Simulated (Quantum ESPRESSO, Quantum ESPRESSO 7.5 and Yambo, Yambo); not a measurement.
# MgF2 (1T monolayer): a self-consistent loop beyond G0W0, cycle by cycle

How far does self-consistency move the gap of MgF2 (1T monolayer)?

Calculated with Quantum ESPRESSO 7.5 and Yambo 5.3.0; PBE and many-body steps on it, plane waves.

This is a report of a sequence of runs, with most program output left out.

**1. The structure**

The cell holds 3 atoms: 1 Mg and 2 F. Its edges and angles: a = 3.072 Å, b = 3.072 Å, c = 14.000 Å, α = 90.0°, β = 90.0°, γ = 120.0°. Vacuum lies along c.

The structure was relaxed with PBE. The runs that relaxed it are not among those shown.

**2. Empty states on the mesh, 9×9×1 mesh, 65 bands**

This step: Quantum ESPRESSO 7.5; DFT, PBE, plane waves, norm-conserving pseudopotentials.

The sums over transitions need many empty states on a uniform mesh; this step solves for them.

pw.in

```
&control
  calculation = 'nscf'
  prefix = 'x'
  outdir = 'o'
  pseudo_dir = 'pseudo'
/
&system
  ibrav = 0
  nat = 3
  ntyp = 2
  ecutwfc = 76.0
  nbnd = 65
  force_symmorphic = .true.
/
&electrons
  conv_thr = 1e-9
  electron_maxstep = 80
  diago_full_acc = .true.
  diago_thr_init = 5e-6
/
ATOMIC_SPECIES
  Mg 24.305 Mg.upf
  F 18.998 F.upf
CELL_PARAMETERS angstrom
  3.0721990747 0.0000000003 0.0000000000
  -1.5360995376 2.6606024441 0.0000000000
  0.0000000000 0.0000000000 14.0000000000
ATOMIC_POSITIONS crystal
  Mg 0.0000000000 0.0000000000 0.5000000000
  F 0.3333333333 0.6666666667 0.5681603242
  F 0.6666666667 0.3333333333 0.4318396758
K_POINTS automatic
  9 9 1 0 0 0
```

Run with:

```bash
$ OMP_NUM_THREADS=1 mpirun -n 4 pw.x -nk 4 -in pw.in > pw.out
```

It took 9.9 s on 4 MPI ranks of Arm Neoverse V2, shared host; peak memory 0.46 GiB; 39 s of CPU time.

This step gave:

| Quantity | Value |
| --- | --- |
| gap | 7.624 eV |
| k of the valence top | 0.1111, 0.2222, 0 |
| k of the conduction bottom | 0, 0, 0 |
| least direct gap | 7.849 eV |
| k points computed | 12 |
| lowest point of the top converged band, above the valence top | 37.09 eV |

On this mesh the gap is 7.624 eV.

The density comes from a self-consistent run that is not shown.

**3. Conversion and set-up**

This step: Yambo 5.3.0; conversion and set-up on PBE, plane waves, norm-conserving pseudopotentials.

The states are converted to the many-body program's format and the q mesh is built.

Run with:

```bash
$ (cd o/x.save; p2y > p2y.log; mv SAVE ../..); yambo > setup.log
```

**4. G0W0**

Now the one-shot GW correction: screening in the RPA, then the self-energy of the levels asked for.

This step: G0W0 on PBE, plane waves, norm-conserving pseudopotentials.

gw1.in

```
HF_and_locXC
gw0
dyson
ppa
em1d
rim_cut
rim_w
RandQpts= 3000000
RandGvec= 100 RL
CUTGeo= "slab z"
RandGvecW= 9 RL
EXXRLvcs= 76 Ry
VXCRLvcs= 304 Ry
Chimod= "HARTREE"
% BndsRnXp
 1 | 65 |
%
NGsBlkXp= 8 Ry
% LongDrXp
 1 | 1 | 0 |
%
% GbndRnge
 1 | 65 |
%
DysSolver= "n"
ExtendOut
PPAPntXp= 27.21138 eV
% QPkrange
 1 | 12 | 7 | 17 |
%
```

Run with:

```bash
$ OMP_NUM_THREADS=1 mpirun -n 4 yambo -F gw1.in -J gw1 -C gw1 > gw1.log
```

This step gave:

| Property | Result |
| --- | --- |
| G0W0 gap on the mesh | 12.81 eV |
| starting gap on the mesh | 7.624 eV |
| k of the valence top | 0, 0.2222, 0 |
| k of the conduction bottom | 0, 0, 0 |
| least direct G0W0 gap on the computed points | 13.11 eV |
| Z at the valence top | 0.8444 |
| Z at the conduction bottom | 0.9289 |

The gap on the mesh goes from 7.62 eV to 12.81 eV, a correction of +5.18 eV.

**5. evGW0, cycle 1**

This step: evGW0 on PBE, plane waves, norm-conserving pseudopotentials.

gw2.in, as its differences from gw1.in of step 4:

```diff
@@ -30 +30,2 @@
 %
+GfnQPdb= "E < ./gw1/ndb.QP"
```

Run with:

```bash
$ OMP_NUM_THREADS=1 mpirun -n 4 yambo -F gw2.in -J gw2,gw1_W -C gw2 > gw2.log
```

This step gave:

```
quasiparticle gap on the mesh                         : 13.10 eV
gap of the density functional on the mesh             : 7.624 eV
k of the valence top                                  : 0, 0.2222, 0
k of the conduction bottom                            : 0, 0, 0
least direct quasiparticle gap on the computed points : 13.40 eV
Z at the valence top                                  : 0.8477
Z at the conduction bottom                            : 0.9465
```

Against G0W0 in Yambo (9×9×1 mesh, 65 bands, screening to 108.8 eV, Godby-Needs plasmon pole), the gap moves by +0.291 eV.

The program's own table gives 13.374 eV, which is too large where the input levels are shifted: this version takes Σc at the unshifted level E₀, yet steps from the shifted one. The value above is the Newton step from E₀, E₀ + Z(Σc + Σx − Vxc), rebuilt from the printed columns.

**6. evGW0, cycle 2**

The corrected levels of the last cycle go back in.

gw3.in, as its differences from gw2.in of step 5:

```diff
@@ -30,2 +30,2 @@
 %
-GfnQPdb= "E < ./gw1/ndb.QP"
+GfnQPdb= "E < ./gw2_fix/ndb.QP"
```

Run with:

```bash
$ OMP_NUM_THREADS=1 mpirun -n 4 yambo -F gw3.in -J gw3,gw1_W -C gw3 > gw3.log
```

This step gave:

```yaml
quasiparticle_gap_on_the_mesh: 13.11 eV
gap_of_the_density_functional_on_the_mesh: 7.624 eV
k_of_the_valence_top: 0, 0.2222, 0
k_of_the_conduction_bottom: 0, 0, 0
least_direct_quasiparticle_gap_on_the_computed_points: 13.41 eV
```

Against the cycle before, the gap moves by +0.013 eV.

The program's own table gives 13.399 eV, which is too large where the input levels are shifted: this version takes Σc at the unshifted level E₀, yet steps from the shifted one. The value above is the Newton step from E₀, E₀ + Z(Σc + Σx − Vxc), rebuilt from the printed columns.

**7. evGW0, cycle 3**

gw4.in, as its differences from gw3.in of step 6:

```diff
@@ -30,2 +30,2 @@
 %
-GfnQPdb= "E < ./gw2_fix/ndb.QP"
+GfnQPdb= "E < ./gw3_fix/ndb.QP"
```

Run with:

```bash
$ OMP_NUM_THREADS=1 mpirun -n 4 yambo -F gw4.in -J gw4,gw1_W -C gw4 > gw4.log
```

This step gave:

* quasiparticle gap on the mesh: 13.11 eV
* gap of the density functional on the mesh: 7.624 eV
* k of the valence top: 0, 0.2222, 0
* k of the conduction bottom: 0, 0, 0
* least direct quasiparticle gap on the computed points: 13.41 eV

Against the cycle before, the gap moves by +0.001 eV.

The program's own table gives 13.400 eV, which is too large where the input levels are shifted: this version takes Σc at the unshifted level E₀, yet steps from the shifted one. The value above is the Newton step from E₀, E₀ + Z(Σc + Σx − Vxc), rebuilt from the printed columns.

**8. Side by side**

```tsv
run	mesh	bands	screening cutoff (eV)	DFT gap (eV)	gap on the mesh (eV)	direct (eV)
G0W0	9×9×1	65	108.8	7.624	12.806	13.109
evGW0, cycle 1	9×9×1	65	108.8	7.624	13.097	13.401
evGW0, cycle 2	9×9×1	65	108.8	7.624	13.111	13.414
evGW0, cycle 3	9×9×1	65	108.8	7.624	13.111	13.415
```

**9. Summary of results**

```yaml
g0w0: 12.806 eV
evgw0_cycle_1: 13.097 eV
evgw0_cycle_2: 13.111 eV
evgw0_cycle_3: 13.111 eV
known_limits: not at the basis limit
```

In words: evGW0 ends at 13.11 eV, +0.31 eV from G0W0, after 3 cycles; the last moved the gap by 0.001 eV. Bands and cutoff are finite, so the gap is not at the basis limit. The miss can reach some tenths of an eV and take either sign; the mesh is an error of its own.

[Paths, hosts, dates, memory and timing lines, banners, echoed tables and standing remarks are left out of the program output.]

[Logs are printed without paths, hosts, clocks, repeated set-up lines and the standing remarks that a program may print on its own settings, such as how far it seeks lower states.]

[Runs of the session that timed out or met a known fault of the program may be left out.]

[Hosts, paths, dates, database ids (printed as entryN), source tags and the programs' standing remarks are cut or masked in the printed files.]
